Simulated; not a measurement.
# Simulated STM of Rh(111)-(2x2)-Fe surface alloy, part 4 of 4

Wanted: filled- and empty-state images of Rh(111)-(2x2)-Fe surface alloy.

Plane-wave DFT, PBE, built-in PAW (the session's first sound run).

So far, work function, upper face (eV): step 2 (relaxing the slab, PBE) 5.05; step 3 (band densities for the images, PBE) 5.05; step 4 (another functional: hamiltonian.xc = "rpbe") 4.86; step 5 (another functional: hamiltonian.xc = "r2scan") 4.98.

## Step 6: Varying the input

This step: plane-wave DFT, PBE, built-in PAW; Tersoff-Hamann images.

A run with a changed input: it repeats the earlier run that gave the images with kpoints.mp_grid.grid from [12, 12, 1] to [4, 4, 1]; its output block differs too.

Input file input.yaml:

```yaml
crystal:
  lattice:
    - [5.374011537, 0.0, 0.0]
    - [2.6870057685, 4.6540305113, 0.0]
    - [0.0, 0.0, 23.8817930688]
  atoms:
    - { symbol: Rh, position: [0.0, 0.0, 0.3559196739] }
    - { symbol: Rh, position: [0.0, 0.5, 0.3559196739] }
    - { symbol: Rh, position: [0.5, 0.0, 0.3559196739] }
    - { symbol: Rh, position: [0.5, 0.5, 0.3559196739] }
    - { symbol: Rh, position: [0.1666666667, 0.1666666667, 0.4477859343] }
    - { symbol: Rh, position: [0.1666666667, 0.6666666667, 0.4477859343] }
    - { symbol: Rh, position: [0.6666666667, 0.1666666667, 0.4477859343] }
    - { symbol: Rh, position: [0.6666666667, 0.6666666667, 0.4477859343] }
    - { symbol: Rh, position: [0.33410336, 0.33410336, 0.5402962245] }
    - { symbol: Rh, position: [0.33410336, 0.8317932799, 0.5402962245] }
    - { symbol: Rh, position: [0.8317932799, 0.33410336, 0.5402962245] }
    - { symbol: Rh, position: [0.8333333333, 0.8333333333, 0.5400361669] }
    - { symbol: Rh, position: [-0.0007084216, -0.0007084216, 0.6313859291] }
    - { symbol: Rh, position: [-0.0007084216, 0.5014168431, 0.6313859291] }
    - { symbol: Rh, position: [0.5014168431, -0.0007084216, 0.6313859291] }
    - { symbol: Fe, position: [0.5, 0.5, 0.6298465585], spin: 3.0 }
magnetization:
  spin_polarized: true
kpoints:
  mp_grid: { grid: [4, 4, 1] }
hamiltonian:
  xc: pbe
scf:
  occupations: { method: fermi_dirac, width: 0.05 }
  convergence: { dr2_threshold: 1.0e-09 }
  n_extra_bands: 31
efield:
  axis: 3
  dipole_correction: true
  ramp_position: 0.97
  ramp_width: 0.06
output:
  band_densities: [{ e_range: [-0.4, 0] }, { e_range: [0, 0.4] }]
  write_potential: true
  write_density: true
  volumetric_format: npy
```

On the command line:

```console
$ dft run input.yaml --threads 4 --pin off --max-ram 12288MiB --backend cpu --events-out ev --progress --plain --runs-dir out
```

Numbers of over 12 decimals in the logs are rounded to 6 here.

The program printed:

```text
[...]
Crystal: 16 atoms, lattice volume = 597.303 Å³
Basis set: ecut = 420 eV, 11581 PW (Γ)
Bands: 167, of which v1, the nominal top of the filled ones, is band 136 counted from 1 (135 counted from 0)
Symmetry: 6 space group operations
k-points: 4 of 16 (time reversal used)
[...]
Starting moments: Σ|m| = 3 μB on 1 of 16 sites
[...]
SCF iter   1: F=—  HF=-100523.922603 eV  |F-HF|=—  |Δ(HF+E_count)|=         —  Δρ=3.42e-2 (↑3.27e-2 ↓3.42e-2)  dr2=3.11e1  dr2_m=1.88e-1  M=3.410 μB ∫|m|=3.805 μB  β_m=1.00  ethr=3.10e-3  p=-0.000 e·Å  D=-3.39e-7 V/Å  ΔV_dip=0.00 eV  dr2_dipole=2.13e0  V_vac-E_F(+/−)=5.81/5.81 eV  ⟨swp⟩=7.8  Hψ=5565  notcnv=0  defer=19
[...]
SCF iter  23: F=-100517.404709 eV  HF=-100517.404709 eV  |F-HF|=8.73e-10  |Δ(HF+E_count)|=  8.73e-11  Δρ=6.98e-8 (↑6.98e-8 ↓5.74e-8)  dr2=2.93e-10  dr2_m=8.59e-12  M=5.042 μB ∫|m|=5.425 μB  ethr=1.00e-12  p=0.015 e·Å  D=4.63e-3 V/Å  ΔV_dip=-0.11 eV  dr2_dipole=1.32e-10  V_vac-E_F(+/−)=5.06/5.17 eV  ⟨swp⟩=12.6  Hψ=5348  notcnv=0
SCF 1 converged in 23 iterations: F = -100517.404709 eV  dr2 = 2.93e-10
[...]
SCF converged after 23 iterations
Magnetization: 5.0424 μB (138.0212 up, 132.9788 down)
Absolute magnetization: 5.4192 μB (∫|ρ↑−ρ↓|, with the PAW one-centre terms)
[...]
Per-site moments (μB) at R_I (Å): [(0.033358, 1.108390), (0.033358, 1.108390), (0.033358, 1.108390), (-0.028247, 1.108390), (-0.013610, 1.108390), (0.040734, 1.108390), (0.040734, 1.108390), (0.040734, 1.108390), (0.198542, 1.088108), (0.198542, 1.088108), (0.198542, 1.088108), (0.164392, 1.102665), (0.286939, 1.102665), (0.286939, 1.102665), (0.286939, 1.102665), (3.151354, 1.088108)]
Free energy (F): -100517.404709 eV
[...]
Internal energy: -100517.150212 eV  (E = F + TS)
E sigma→0 (E₀):  -100517.277461 eV
Entropy (-TS):   -0.254497 eV (-15.906 meV/atom)
Fermi energy:    4.872535 eV
Dipole field:    D = 0.004626 V/Å  (p = 0.015270 e·Å, saw-weighted, corrected)
Work function:   Φ+ = 5.0581 eV   Φ− = 5.1686 eV
[...]
--- Band table (eV; the first three rows and the last of 8) ---
  k-point 0 ↑: bands = [... 132 lower, 5.0920, 5.1806, 5.1806, 5.2015, 5.2803, 5.2803, 5.4262, 5.4341, ... 27 higher]
  k-point 1 ↑: bands = [... 132 lower, 4.7082, 4.7516, 4.7796, 4.8375, 4.8508, 4.8815, 4.9016, 5.0057, ... 27 higher]
  k-point 2 ↑: bands = [... 132 lower, 4.0439, 4.1679, 4.1727, 4.1925, 4.2279, 4.3201, 4.5964, 4.6572, ... 27 higher]
  k-point 3 ↓: bands = [... 132 lower, 4.6722, 4.7633, 4.8205, 4.9593, 5.0277, 5.0642, 5.1200, 5.1972, ... 27 higher]
--- Band densities, each state counted as filled ---
  window                                       electrons  max residual (eV)  cut levels
  e_range: [-0.4, 0]                 5.375000 + 4.437500             2.5e-6           0
  e_range: [0, 0.4]                  5.562500 + 6.000000             5.8e-6           0
```

Elapsed: 60 s, on 4 threads of Arm Neoverse V1, shared host; peak memory 2.4 GiB.

```tsv
quantity	this run	earlier run	difference
work function, upper face (eV)	5.058	5.046	0.012
work function, lower face (eV)	5.169	5.177	-0.0084
dipole along the normal (e·Å)	0.01527	0.01809	-0.0028
total moment (μB)	5.042	3.312	1.7
decay constant at -0.4 V (Å⁻¹)	1.199	1.209	-0.0097
corrugation at -0.4 V, setpoint from 3 Å (Å)	0.3281	0.3701	-0.042
corrugation at -0.4 V, setpoint from 3 Å, polarised tip (Å)	0.2771	0.3627	-0.086
decay constant at +0.4 V (Å⁻¹)	1.149	1.161	-0.012
corrugation at +0.4 V, setpoint from 3 Å (Å)	0.3235	0.3098	0.014
```

What moves beyond 0.01 in its unit (for the dipole 0.5 % and 5e-5 e·Å, for corrugations under 0.1 Å a tenth of their size): total moment (+1.73 μB), dipole along the normal (-0.00282 e·Å), corrugation at -0.4 V, setpoint from 3 Å, polarised tip (-0.0857 Å), corrugation at -0.4 V, setpoint from 3 Å (-0.0421 Å) and corrugation at +0.4 V, setpoint from 3 Å (+0.0137 Å), among others.

The change shows in the results, which are not taken further.

## Step 7: Varying the input

An input spoilt on purpose, to show how the run answers: it repeats the earlier run that gave the images with basis.ecutrho_ratio to 2, and scf.max_iter set to 75; its output block differs too.

Edit input.yaml of step 6 so:

```diff
@@ -25,3 +25,3 @@
 kpoints:
-  mp_grid: { grid: [4, 4, 1] }
+  mp_grid: { grid: [12, 12, 1] }
 hamiltonian:
@@ -32,2 +32,3 @@
   n_extra_bands: 31
+  max_iter: 75
 efield:
@@ -42 +43,3 @@
   volumetric_format: npy
+basis:
+  ecutrho_ratio: 2
```

The program printed:

```text
Warning: basis.ecutrho_ratio = 2 (ecutrho = 840 eV) is below the records' recommended 1680 eV
settings of this run that can trade accuracy for cost: basis.ecutrho_ratio < 4. Do not mix this run's numbers with those of runs without the same settings; the input reference describes each key
[...]
Crystal: 16 atoms, lattice volume = 597.303 Å³
Basis set: ecut = 420 eV, 11581 PW (Γ)
Bands: 167, of which v1, the nominal top of the filled ones, is band 136 counted from 1 (135 counted from 0)
Symmetry: 6 space group operations
k-points: 19 of 144 (time reversal used)
[...]
Starting moments: Σ|m| = 3 μB on 1 of 16 sites
[...]
SCF iter   1: F=—  HF=-100524.147028 eV  |F-HF|=—  |Δ(HF+E_count)|=         —  Δρ=3.35e-2 (↑3.29e-2 ↓3.35e-2)  dr2=3.08e1  dr2_m=1.55e-1  M=3.127 μB ∫|m|=3.679 μB  β_m=1.00  ethr=3.10e-3  p=-0.000 e·Å  D=-1.72e-6 V/Å  ΔV_dip=0.00 eV  dr2_dipole=1.78e0  V_vac-E_F(+/−)=5.84/5.84 eV  ⟨swp⟩=7.9  Hψ=26974  notcnv=0  defer=78
[...]
SCF iter  20: F=-100517.603095 eV  HF=-100517.603095 eV  |F-HF|=7.71e-10  |Δ(HF+E_count)|=  7.28e-11  Δρ=1.71e-7 (↑1.59e-7 ↓1.71e-7)  dr2=3.61e-10  dr2_m=1.06e-10  M=3.313 μB ∫|m|=5.144 μB  ethr=1.00e-12  p=0.018 e·Å  D=5.48e-3 V/Å  ΔV_dip=-0.13 eV  dr2_dipole=9.17e-12  V_vac-E_F(+/−)=5.05/5.18 eV  ⟨swp⟩=11.9  Hψ=23113  notcnv=0
WARN: efield: at this solve's end the planar-averaged density reaches 6.62e-5 e/Å³ inside the ramp window [0.9281, 0.0719] (bound 1e-5 e/Å³), and -6.54e-5 e/Å³ on another of its planes; the window's nearer edge stands 6.78 Å from this solve's nearest atom along the axis. Its work functions, free energy, forces, stress, dipole, levels and responses can be off, and this figure does not tell by how much. A short vacuum, a low `basis.ecutwfc` or `basis.ecutrho_ratio` and negative occupations (`scf.occupations.method`) can put density there. See the manual's quickstart, § The vacuum guard
SCF 1 converged in 20 iterations: F = -100517.603095 eV  dr2 = 3.61e-10
[...]
SCF converged after 20 iterations
Magnetization: 3.3125 μB (137.1563 up, 133.8437 down)
Absolute magnetization: 5.1397 μB (∫|ρ↑−ρ↓|, with the PAW one-centre terms)
[...]
Per-site moments (μB) at R_I (Å): [(-0.076925, 1.108390), (-0.076925, 1.108390), (-0.076925, 1.108390), (-0.159911, 1.108390), (-0.129041, 1.108390), (-0.059025, 1.108390), (-0.059025, 1.108390), (-0.059025, 1.108390), (0.079713, 1.088108), (0.079713, 1.088108), (0.079713, 1.088108), (0.034653, 1.102665), (0.209442, 1.102665), (0.209442, 1.102665), (0.209442, 1.102665), (3.132129, 1.088108)]
Free energy (F): -100517.603095 eV
[...]
Internal energy: -100517.397759 eV  (E = F + TS)
E sigma→0 (E₀):  -100517.500427 eV
Entropy (-TS):   -0.205336 eV (-12.834 meV/atom)
Fermi energy:    4.867990 eV
Dipole field:    D = 0.005478 V/Å  (p = 0.018082 e·Å, saw-weighted, corrected)
Work function:   Φ+ = 5.0453 eV   Φ− = 5.1762 eV
[...]
Vacuum region:   at the solve's end the planar-averaged density reaches 6.62e-5 e/Å³ inside the ramp window [0.9281, 0.0719] (bound 1e-5 e/Å³), and -6.54e-5 e/Å³ on another of its planes
[...]
--- Band table (eV; the first three rows and the last of 38) ---
  k-point 0 ↑: bands = [... 132 lower, 5.1453, 5.2304, 5.2304, 5.2547, 5.3367, 5.3367, 5.4975, 5.5050, ... 27 higher]
  k-point 1 ↑: bands = [... 132 lower, 5.1220, 5.1497, 5.2172, 5.2244, 5.3248, 5.3313, 5.3614, 5.3721, ... 27 higher]
  k-point 2 ↑: bands = [... 132 lower, 4.9689, 4.9923, 5.0540, 5.1307, 5.1987, 5.2050, 5.2528, 5.2997, ... 27 higher]
  k-point 18 ↓: bands = [... 132 lower, 4.7024, 4.7320, 4.7494, 4.8303, 4.8830, 4.9048, 5.0775, 5.0919, ... 27 higher]
--- Band densities, each state counted as filled ---
  window                                       electrons  max residual (eV)  cut levels
  e_range: [-0.4, 0]                 4.916667 + 4.930556             3.0e-6           0
  e_range: [0, 0.4]                  5.756944 + 5.618056             5.0e-6           0
  cut as the run's density is: basis.ecutrho_ratio is under 4
[...]
```

Wall time 4.8 min (4 threads); peak memory 4.6 GiB.

```tsv
quantity	this run	earlier run	difference
work function, upper face (eV)	5.045	5.046	-6.8e-4
work function, lower face (eV)	5.176	5.177	-7.0e-4
dipole along the normal (e·Å)	0.01808	0.01809	-1.3e-5
total moment (μB)	3.313	3.312	1.7e-4
decay constant at -0.4 V (Å⁻¹)	1.212	1.209	0.0036
corrugation at -0.4 V, setpoint from 3 Å (Å)	0.3831	0.3701	0.013
corrugation at -0.4 V, setpoint from 3 Å, polarised tip (Å)	0.3726	0.3627	0.0099
decay constant at +0.4 V (Å⁻¹)	1.165	1.161	0.0043
corrugation at +0.4 V, setpoint from 3 Å (Å)	0.3211	0.3098	0.011
```

What moves beyond 0.01 in its unit (for the dipole 0.5 % and 5e-5 e·Å, for corrugations under 0.1 Å a tenth of their size): corrugation at -0.4 V, setpoint from 3 Å (+0.013 Å) and corrugation at +0.4 V, setpoint from 3 Å (+0.0113 Å).

With this change the program also warns of density in the ramp of the sawtooth; these numbers are not the system's.

## Step 8: Summary of results

| Quantity | Value |
| --- | --- |
| work function | 5.05 eV |
| filled states, sample bias -0.05 V, setpoint the mean density at 3 Å | corrugation 0.63 Å, highest over Rh |
| filled states, sample bias -0.05 V, setpoint the mean density at 5 Å | corrugation 0.32 Å, highest over Rh |
| filled states, sample bias -0.4 V, setpoint the mean density at 3 Å | corrugation 0.37 Å, highest over Rh |
| filled states, sample bias -0.4 V, setpoint the mean density at 5 Å | corrugation 0.18 Å, highest over Rh |
| filled states, sample bias -1.2 V, setpoint the mean density at 3 Å | corrugation 0.21 Å, highest over Rh |
| filled states, sample bias -1.2 V, setpoint the mean density at 5 Å | corrugation 0.11 Å, highest over Rh |
| empty states, sample bias +0.05 V, setpoint the mean density at 3 Å | corrugation 0.18 Å, highest over Rh |
| empty states, sample bias +0.05 V, setpoint the mean density at 5 Å | corrugation 0.074 Å, highest over Rh |
| empty states, sample bias +0.4 V, setpoint the mean density at 3 Å | corrugation 0.31 Å, highest over Rh |
| empty states, sample bias +0.4 V, setpoint the mean density at 5 Å | corrugation 0.11 Å, highest 1.6 Å off the nearest upper atom (Rh) |
| empty states, sample bias +1.2 V, setpoint the mean density at 3 Å | corrugation 0.10 Å, highest over Rh |
| empty states, sample bias +1.2 V, setpoint the mean density at 5 Å | corrugation 0.027 Å, highest over Rh |

The bright spots lie over Rh in the filled states and over Rh or, by bias and height, over a site between the upper atoms in the empty states, with corrugations from 0.027 to 0.63 Å. Between 3 and 5 Å the density falls as exp(−2κz) with κ from 1.10 to 1.24 Å⁻¹, so the current drops by a factor of 9.1 to 12 per ångström. A spin-polarised tip changes the corrugation; over all biases run the largest change is from 0.18 to 0.17 Å. Windows of 0.1 eV or less hold few states of the mesh, so their images are sensitive to sampling. The Tersoff-Hamann model takes an s-wave tip and leaves out forces between tip and sample. The in-plane cell was held at the value typed in, not relaxed. The magnetic order is the one reached from the typed start; other orders were not compared. Spin-orbit coupling is left out, which matters for the bands of elements this heavy.

[Logs are printed without paths, hosts, clocks, repeated set-up lines and the standing remarks that a program may print on its own settings, such as how far it seeks lower states.]

[Hosts, paths, dates, database ids (printed as entryN), source tags and the programs' standing remarks are cut or masked in the printed files.]
